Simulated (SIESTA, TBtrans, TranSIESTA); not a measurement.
# Green-function transport: 5 atomic layers of Si(001), Si-terminated, between Fe(100) leads, part 4 of 4

Aim: the magnetoresistance of 5 atomic layers of Si(001), Si-terminated, between Fe(100) leads. The current runs along the third cell vector; the first and last atoms are layers of the leads.

SIESTA 5.4.2, TranSIESTA 5.4.2 and TBtrans 5.4.2; LDA, numerical atomic orbitals (SZP), PseudoDojo norm-conserving files converted to PSML; Green functions with half-infinite leads (the session's first sound run).

So far, conductance (G₀): step 4 (T(E) at 0 V, case parallel) 0.355.

## (6) Self-consistent junction, 0 V, case antiparallel

This step: LDA, numerical atomic orbitals (SZP), PseudoDojo norm-conserving files converted to PSML; open system by non-equilibrium Green functions (TranSIESTA 5.4.2).

System of this step: 5 atomic layers of Si(001), Si-terminated, between Fe(100) leads, antiparallel. The cell holds 39 atoms: 34 Fe and 5 Si. Cell: a = 4.002 Å, b = 4.002 Å, c = 30.969 Å, α = 90.0°, β = 90.0°, γ = 90.0°. Regions: left electrode layer, 12 atoms (12 Fe); scattering region, 15 atoms (10 Fe and 5 Si); right electrode layer, 12 atoms (12 Fe). The structure's axis is c.

Changed here: antiparallel.

Contents of DEV.fdf:

```
SystemLabel DEV
NumberOfAtoms 39
NumberOfSpecies 2
%block ChemicalSpeciesLabel
  1 26 Fe
  2 14 Si
%endblock ChemicalSpeciesLabel
LatticeConstant 1.0 Ang
%block LatticeVectors
  4.002224 0.000000 0.000000
  0.000000 4.002224 0.000000
  0.000000 0.000000 30.969281
%endblock LatticeVectors
AtomicCoordinatesFormat Ang
%block AtomicCoordinatesAndAtomicSpecies
  0.000000 0.000000 0.707500 1
  2.001112 2.001112 0.707500 1
  2.001112 0.000000 2.122500 1
  0.000000 2.001112 2.122500 1
  0.000000 0.000000 3.537500 1
  2.001112 2.001112 3.537500 1
  2.001112 0.000000 4.952500 1
  0.000000 2.001112 4.952500 1
  0.000000 0.000000 6.367500 1
  2.001112 2.001112 6.367500 1
  2.001112 0.000000 7.782500 1
  0.000000 2.001112 7.782500 1
  0.000000 0.000000 9.197500 1
  2.001112 2.001112 9.197500 1
  2.001112 0.000000 10.612500 1
  0.000000 2.001112 10.612500 1
  0.000000 0.000000 12.127640 2
  2.001112 0.000000 13.452390 2
  2.001112 2.001112 14.777140 2
  0.000000 2.001112 16.101890 2
  0.000000 0.000000 17.426640 2
  2.001112 0.000000 18.941781 1
  0.000000 2.001112 18.941781 1
  0.000000 0.000000 20.356781 1
  2.001112 2.001112 20.356781 1
  2.001112 0.000000 21.771781 1
  0.000000 2.001112 21.771781 1
  0.000000 0.000000 23.186781 1
  2.001112 2.001112 23.186781 1
  2.001112 0.000000 24.601781 1
  0.000000 2.001112 24.601781 1
  0.000000 0.000000 26.016781 1
  2.001112 2.001112 26.016781 1
  2.001112 0.000000 27.431781 1
  0.000000 2.001112 27.431781 1
  0.000000 0.000000 28.846781 1
  2.001112 2.001112 28.846781 1
  2.001112 0.000000 30.261781 1
  0.000000 2.001112 30.261781 1
%endblock AtomicCoordinatesAndAtomicSpecies
%block DM.InitSpin
  1 2.50
  2 2.50
  3 2.50
  4 2.50
  5 2.50
  6 2.50
  7 2.50
  8 2.50
  9 2.50
  10 2.50
  11 2.50
  12 2.50
  13 2.50
  14 2.50
  15 2.50
  16 2.50
  22 -2.50
  23 -2.50
  24 -2.50
  25 -2.50
  26 -2.50
  27 -2.50
  28 -2.50
  29 -2.50
  30 -2.50
  31 -2.50
  32 -2.50
  33 -2.50
  34 -2.50
  35 -2.50
  36 -2.50
  37 -2.50
  38 -2.50
  39 -2.50
%endblock DM.InitSpin
XC.Functional LDA
XC.Authors PW92
PAO.BasisSize SZP
PAO.EnergyShift 0.01 Ry
PAO.SplitNorm 0.15
Mesh.Cutoff 300 Ry
ElectronicTemperature 300 K
Spin polarized
MaxSCFIterations 200
SCF.MustConverge true
SCF.DM.Tolerance 0.002
SCF.H.Tolerance 0.03 eV
TS.SCF.DM.Tolerance 0.0001
TS.SCF.H.Tolerance 2.205e-04 Ry
SCF.Mixer.Method Pulay
SCF.Mixer.Weight 0.05
SCF.Mixer.History 10
WriteMullikenPop 1
%block kgrid.MonkhorstPack
  6 0 0 0.0
  0 6 0 0.0
  0 0 2 0.0
%endblock kgrid.MonkhorstPack
%block TS.Elecs
  Left
  Right
%endblock TS.Elecs
%block TS.Elec.Left
  HS ELEC.TSHS
  DM-init bulk
  chemical-potential Left
  semi-inf-direction -A3
  electrode-position 1
  bulk true
  Eta 0.0001 eV
  Out-of-core true
  tbt.Out-of-core false
%endblock TS.Elec.Left
%block TS.Elec.Right
  HS ELECR.TSHS
  DM-init bulk
  chemical-potential Right
  semi-inf-direction +A3
  electrode-position end -1
  bulk true
  Eta 0.0001 eV
  Out-of-core true
  tbt.Out-of-core false
%endblock TS.Elec.Right
%block TS.ChemPots
  Left
  Right
%endblock TS.ChemPots
%block TS.ChemPot.Left
  mu V/2
  contour.eq
    begin
      C-Left
      T-Left
    end
%endblock TS.ChemPot.Left
%block TS.Contour.C-Left
  part circle
  from -110.0 eV + V/2 to -10 kT + V/2
  points 40
  method g-legendre
%endblock TS.Contour.C-Left
%block TS.Contour.T-Left
  part tail
  from prev to inf
  points 10
  method g-fermi
%endblock TS.Contour.T-Left
%block TS.ChemPot.Right
  mu -V/2
  contour.eq
    begin
      C-Right
      T-Right
    end
%endblock TS.ChemPot.Right
%block TS.Contour.C-Right
  part circle
  from -110.0 eV - V/2 to -10 kT - V/2
  points 40
  method g-legendre
%endblock TS.Contour.C-Right
%block TS.Contour.T-Right
  part tail
  from prev to inf
  points 10
  method g-fermi
%endblock TS.Contour.T-Right
TS.Elecs.Neglect.Principal true
TS.Contours.Eq.Pole 2.5 eV
%block TS.Contours.nEq
  neq
%endblock TS.Contours.nEq
%block TS.Contour.nEq.neq
  part line
  from -|V|/2 - 5 kT to |V|/2 + 5 kT
  delta 0.02 eV
  method mid-rule
%endblock TS.Contour.nEq.neq
Diag.ParallelOverK true
SaveElectrostaticPotential true
DM.UseSaveDM true
SolutionMethod transiesta
TS.Voltage 0 eV
TS.SCF.dQ.Converge false
TS.Contours.nEq.Eta 0.005 eV
```

Run with:

```
> OMP_NUM_THREADS=1 mpirun -n 4 siesta DEV.fdf > antiparallel.scf0.out
```

Output:

```text
[...]
initatomlists: Number of atoms, orbitals, and projectors:     39   487   702
siesta: k-grid: Number of k-points = 46
ts: Voltage                                         =    0.0000 Volts
Attempting to read DM, EDM from TSDE file... Failed...
Attempting to read DM from file... Failed...
InitMesh: MESH = 48 x 48 x 324 = 746496
[...]
iscf     Eharris(eV)        E_KS(eV)     FreeEng(eV)     dDmax    Ef(eV) dHmax(eV)
[...]
ts-scf:   22  -149316.188488  -149316.187933  -149316.187933  0.000823 -4.303861  0.003736
[...]
ts-scf:   24  -149316.180941  -149316.178722  -149316.178722  0.000047 -4.303861  0.003223
ts-q:   179.021   191.067     0.995   191.067     0.950  0.333E-01 -0.424E+01
ts-scf:   25  -149316.174391  -149316.176554  -149316.176554  0.000046 -4.303861  0.001852
[...]
SCF Convergence by DM+H criterion
max |DM_out - DM_in|         :     0.0000458159
max |H_out - H_in|      (eV) :     0.0018517100
     Q(TS) - Q(dev)          :     0.0332503666
SCF cycle converged after 25 iterations
Total charge                  [Q]  :    279.89537    284.13788    564.03325
Excess charge                [dQ]  :  3.32504E-02
siesta:         Total = -116396.940447
siesta:         Fermi =      -4.303861
Job completed
```

The job ended after 16 min (4 MPI ranks of Arm Neoverse V1, shared host; peak memory 1.4 GiB).

This step gave:

```yaml
orbitals: 487
excess_charge_of_the_open_region: 0.0333 e
```

Mulliken moment by element, in μB:

| element | atoms | mean | spread (r.m.s.) | least | largest |
| --- | --- | --- | --- | --- | --- |
| Fe | 34 | -0.12 | 2.12 | -2.33 | 2.32 |
| Si | 5 | 0.00 | 0.11 | -0.17 | 0.17 |

The atoms farthest from the mean of their element:

| atom | x, y, z (Å) | Mulliken moment (μB) |
| --- | --- | --- |
| Fe16 | 0.00, 2.00, 10.61 | 2.32 |
| Fe15 | 2.00, 0.00, 10.61 | 2.21 |
| Fe13 | 0.00, 0.00, 9.20 | 2.19 |
| Fe12 | 0.00, 2.00, 7.78 | 2.11 |
| Fe11 | 2.00, 0.00, 7.78 | 2.11 |
| Fe1 | 0.00, 0.00, 0.71 | 2.11 |
| Fe3 | 2.00, 0.00, 2.12 | 2.11 |
| Fe2 | 2.00, 2.00, 0.71 | 2.11 |

The open region is not held to a fixed charge; it ends 0.033 electron over neutrality, which can shift levels. The largest force on an atom between the electrode layers and over 3 Å from them is 2.4 eV/Å, so this geometry lies well off its minimum at this level.

## (7) Transmission at zero bias, case antiparallel

This step: LDA, numerical atomic orbitals (SZP), PseudoDojo norm-conserving files converted to PSML; open system by non-equilibrium Green functions (TBtrans 5.4.2).

Contents of TBT.fdf:

```
TS.Voltage 0 eV
%block TBT.k
  12 0 0 0.0
  0 12 0 0.0
  0 0 1 0.0
%endblock TBT.k
%block TBT.Contour.line
  from -1.02 eV to 1.02 eV
  delta 0.04 eV
  method mid-rule
%endblock TBT.Contour.line
TBT.T.Bulk true
TBT.DOS.Gf true
TBT.T.Eig 0
TBT.Elecs.Eta 0.0001 eV
%include DEV.fdf
```

Run with:

```
> OMP_NUM_THREADS=1 mpirun -n 4 tbtrans TBT.fdf > antiparallel.tbt0.out
```

Output:

```text
[set-up: chosen lines alone; mixer, timer, moment and ruler lines and repeats of a warning are left out throughout]
                           *  WELCOME TO TBtrans  *
reinit: Reading from file TBT.fdf
reinit: System Label: DEV
tbt: Number of transport k-points = 74
tbt: Electronic temperature (reference)             =  300.0000 K
tbt: No applied bias
tbt:           >> Electrodes <<
tbt: >> Left
tbt:   Chemical shift                               =    0.000000 eV
tbt:   Electronic temperature                       =  300.000000 K
[...]
Right principal cell is perfect!
Region (15): [A]-device
  [ 13 -- 27 ]
  [ 1 -- 12 ]
  [ 13 -- 18 ]
  [ 28 -- 39 ]
  [ 21 -- 27 ]
Region (3): [TRI] device region
tbt: [memory] sum of electrode and sparse: 12.678 MB
tbt: Estimated file size of DEV.TBT_UP.nc: 7.063 MB
[...]
Currents (ensure entire Fermi function window):
Left -> Right, V [V] / I [A]:  0.00000     V /  0.00000     A
Left -> Right, V [V] / P [W]:  0.00000     V /  0.00000     W
[...]
tbt: Estimated file size of DEV.TBT_DN.nc: 7.063 MB
[...]
Currents (ensure entire Fermi function window):
Left -> Right, V [V] / I [A]:  0.00000     V /  0.00000     A
Left -> Right, V [V] / P [W]:  0.00000     V /  0.00000     W
```

Wall time 12 min (4 MPI ranks); peak memory 0.27 GiB.

Numbers from this step:

| Item | Value |
| --- | --- |
| transmission of spin up | 0.2378 |
| transmission of spin down | 0.2359 |
| conductance | 0.2528 G₀ |
| conductance per area | 1.22e14 S/m² |

Each spin. Transmission against energy, zero at the Fermi level:

| energy (eV) | up | down |
| --- | --- | --- |
| -1.000 | 0.329 | 0.331 |
| -0.960 | 0.352 | 0.353 |
| -0.880 | 0.350 | 0.349 |
| -0.840 | 0.331 | 0.332 |
| -0.800 | 0.405 | 0.407 |
| -0.720 | 0.443 | 0.454 |
| -0.680 | 0.500 | 0.509 |
| -0.640 | 0.501 | 0.504 |
| -0.560 | 0.440 | 0.440 |
| -0.520 | 0.434 | 0.434 |
| -0.440 | 0.424 | 0.425 |
| -0.400 | 0.369 | 0.370 |
| -0.360 | 0.312 | 0.313 |
| -0.280 | 0.260 | 0.261 |
| -0.240 | 0.250 | 0.251 |
| -0.200 | 0.272 | 0.272 |
| -0.120 | 0.301 | 0.302 |
| -0.080 | 0.312 | 0.316 |
| -0.040 | 0.272 | 0.269 |
| 0.000 | 0.238 | 0.236 |
| 0.040 | 0.234 | 0.233 |
| 0.080 | 0.269 | 0.271 |
| 0.120 | 0.235 | 0.233 |
| 0.200 | 0.227 | 0.225 |
| 0.240 | 0.215 | 0.215 |
| 0.280 | 0.226 | 0.227 |
| 0.360 | 0.232 | 0.232 |
| 0.400 | 0.213 | 0.213 |
| 0.440 | 0.180 | 0.179 |
| 0.520 | 0.187 | 0.186 |
| 0.560 | 0.161 | 0.160 |
| 0.640 | 0.147 | 0.146 |
| 0.680 | 0.150 | 0.149 |
| 0.720 | 0.171 | 0.170 |
| 0.800 | 0.233 | 0.233 |
| 0.840 | 0.248 | 0.246 |
| 0.880 | 0.261 | 0.261 |
| 0.920 | 0.265 | 0.264 |
| 0.960 | 0.250 | 0.250 |
| 1.000 | 0.257 | 0.256 |

The conductance is 0.253 G0, 29 % under that of the case parallel. Per area that is a resistance of 0.00818 Ω µm².

## (8) Magnetoresistance

This step: magnetoresistance from the two alignments (SIESTA post-processed).

The two alignments give the magnetoresistance, (G parallel − G antiparallel) / G antiparallel.

This step gave:

```yaml
conductance_parallel: 0.3552 G₀
conductance_antiparallel: 0.2528 G₀
magnetoresistance: 40.52 %
```

## (9) Summary of results

| Property | Result |
| --- | --- |
| conductance, parallel | 0.355 G₀ |
| conductance, antiparallel | 0.253 G₀ |
| magnetoresistance | 40.5 % |

In words: Turning one lead's moments takes the conductance from 0.355 to 0.253 G0, a magnetoresistance of (0.3552 − 0.2528) / 0.2528 = 40.5 %. In the case parallel the junction passes 13 % of what the lead's channels allow. Its spin polarisation (up − down)/(up + down) at the Fermi level is 40 %, and it runs from 31 to 42 % within 0.08 eV. The geometry stands as built, unrelaxed; at zero bias the first case bears forces up to 2.4 eV/Å on atoms away from the electrode layers. In the case antiparallel T(E), summed over spins, doesn't run one way near the Fermi level; it lies from 0.47 to 0.63 within 0.08 eV. The transverse mesh and the energy step were not refined, so the conductance is not shown to be converged. TranSIESTA warns that the electrodes have fewer than the 20 k-points along the current that it recommends. The barrier is strained to the lead's lattice, with one termination and registry; semilocal functionals give it too small a gap. Moments are collinear throughout. Of the session's 8 records, 1 is not shown: repeated electrode runs and relaxations, cycles of the same form as earlier ones, some side tests of settings, or summaries that rest on unsound runs.

[Logs are printed without paths, hosts, clocks, repeated set-up lines and the standing remarks that a program may print on its own settings, such as how far it seeks lower states.]

[Hosts, paths, dates, database ids (printed as entryN), source tags and the programs' standing remarks are cut or masked in the printed files.]

[The hand estimate by Mott's formula is printed only where it lies within 25 % of the full integral.]
